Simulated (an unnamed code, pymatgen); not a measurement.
## TiVSi2Ge2, a series: strain component xy (engineering shear)

Space group Amm2 (no. 38), a = 3.6424 Å, b = 3.5360 Å, c = 13.3341 Å.

```
site  atom    x    y       z
  2b    Ge  1/2    0  0.2528
  2a    Ge    0  1/2  0.2537
  2b     V  1/2  1/2  0.4008
  2a    Ti    0    0  0.1005
  2b    Si  1/2  1/2  0.0550
  2a    Si    0    0  0.4399
```

A made-up structure: cell and coordinates come from a PBEsol relaxation of a made-up starting structure.

Simulated with pymatgen: kinematic powder X-ray diffraction, neutral independent atoms without anomalous dispersion, Lorentz-polarisation factor of an unpolarised beam without monochromator; isotropic B of 0.27 Å² (Ge), 0.45 Å² (V), 0.39 Å² (Ti) and 0.5 Å² (Si).

Radiation: Mo Kα (mean) X-rays, λ = 0.71073 Å; lines of intensity 0.5 or more. The frame has x along a, y in the ab plane and z along c*. The series: strain component xy (engineering shear), fractional coordinates held.

Lines within 0.002° are merged and each list is scaled to its strongest, cut at its first lines and, in the strained lists, at 1. Unstrained pattern:

| 2θ (°) | d (Å) | I | hkl |
| --- | --- | --- | --- |
| 6.111 | 6.6670 | 22.8 | 002 |
| 11.936 | 3.4179 | 1.2 | 011 |
| 12.239 | 3.3335 | 5.4 | 004 |
| 12.766 | 3.1965 | 4.7 | 102 |
| 14.757 | 2.7672 | 3.7 | 013 |
| 16.394 | 2.4924 | 9.1 | 111 |
| 18.403 | 2.2223 | 20.3 | 006 |
| 18.562 | 2.2034 | 100.0 | 113 |
| 19.216 | 2.1292 | 3.4 | 015 |
| 21.593 | 1.8971 | 4.0 | 106 |
| 22.294 | 1.8382 | 6.8 | 115 |
| 22.504 | 1.8212 | 15.2 | 200 |
| 23.190 | 1.7680 | 13.8 | 020 |
| 23.340 | 1.7568 | 2.0 | 202 |
| 24.004 | 1.7089 | 1.9 | 022 |
| 24.621 | 1.6668 | 2.1 | 008 |

Strain -0.01: cell a = 3.6424 Å, b = 3.5361 Å, c = 13.3341 Å, α = 90.00°, β = 90.00°, γ = 90.57°; space group C2.

| 2θ (°) | I | hkl |
| --- | --- | --- |
| 6.111 | 45.0 | 002 |
| 11.936 | 2.5 | 011 |
| 12.239 | 10.6 | 004 |
| 12.766 | 9.4 | 102 |
| 14.757 | 7.2 | 013 |
| 16.315 | 9.1 | 1 -1 1 |
| 16.474 | 8.9 | 111 |
| 18.403 | 40.2 | 006 |
| 18.492 | 100.0 | 1 -1 3 |
| 18.633 | 97.8 | 113 |
| 19.216 | 6.8 | 015 |
| 21.593 | 7.9 | 106 |
| 22.235 | 6.8 | 1 -1 5 |
| 22.354 | 6.7 | 115 |
| 22.505 | 30.1 | 200 |
| 23.191 | 27.4 | 020 |
| 23.341 | 4.0 | 202 |
| 24.005 | 3.7 | 022 |
| 24.621 | 4.2 | 008 |

Strain -0.03: cell a = 3.6428 Å, b = 3.5364 Å, c = 13.3341 Å, α = 90.00°, β = 90.00°, γ = 91.72°; space group C2.

```csv
2θ (°),I,hkl
6.111,44.1,002
11.940,2.4,011
12.239,10.4,004
12.769,9.2,102
14.760,7.1,013
16.159,9.1,1 -1 1
16.637,8.5,111
18.354,100.0,1 -1 3
18.403,39.4,006
18.778,93.6,113
19.218,6.7,015
21.595,7.8,106
22.120,6.8,1 -1 5
22.475,6.5,115
22.512,29.4,200
23.198,26.8,020
23.348,3.9,202
24.012,3.6,022
24.621,4.2,008
```

At strain -0.03, 113 at 18.562° splits into 18.354° (1 -1 3) and 18.778° (113); 002 at 6.111° hardly moves; 006 at 18.403° hardly moves; 200 at 22.504° hardly moves. The symmetry falls from Amm2 to C2. A line shifts by Δ(2θ) = −2 tan θ Δd/d, more at high angle for equal Δd/d.

Wall times in the study that this comes from, which may hold more runs than are used here (TiVSi2Ge2), all on 4 threads of Arm Neoverse V1, shared host:

| program | run | level | atoms | k-mesh | cutoff | runs | wall time |
| --- | --- | --- | --- | --- | --- | --- | --- |
| pymatgen | X-ray powder pattern | – | – | – | – | 3 | 1.7 s each |
| unnamed code | cell relaxation | PBEsol, spin-polarised | 6 | 8×8×8 | 420 eV | 1 | 2.8 min |

[Logs are printed without paths, hosts, clocks, repeated set-up lines and the standing remarks that a program may print on its own settings, such as how far it seeks lower states.]

[A formula made up here can match a known compound.]
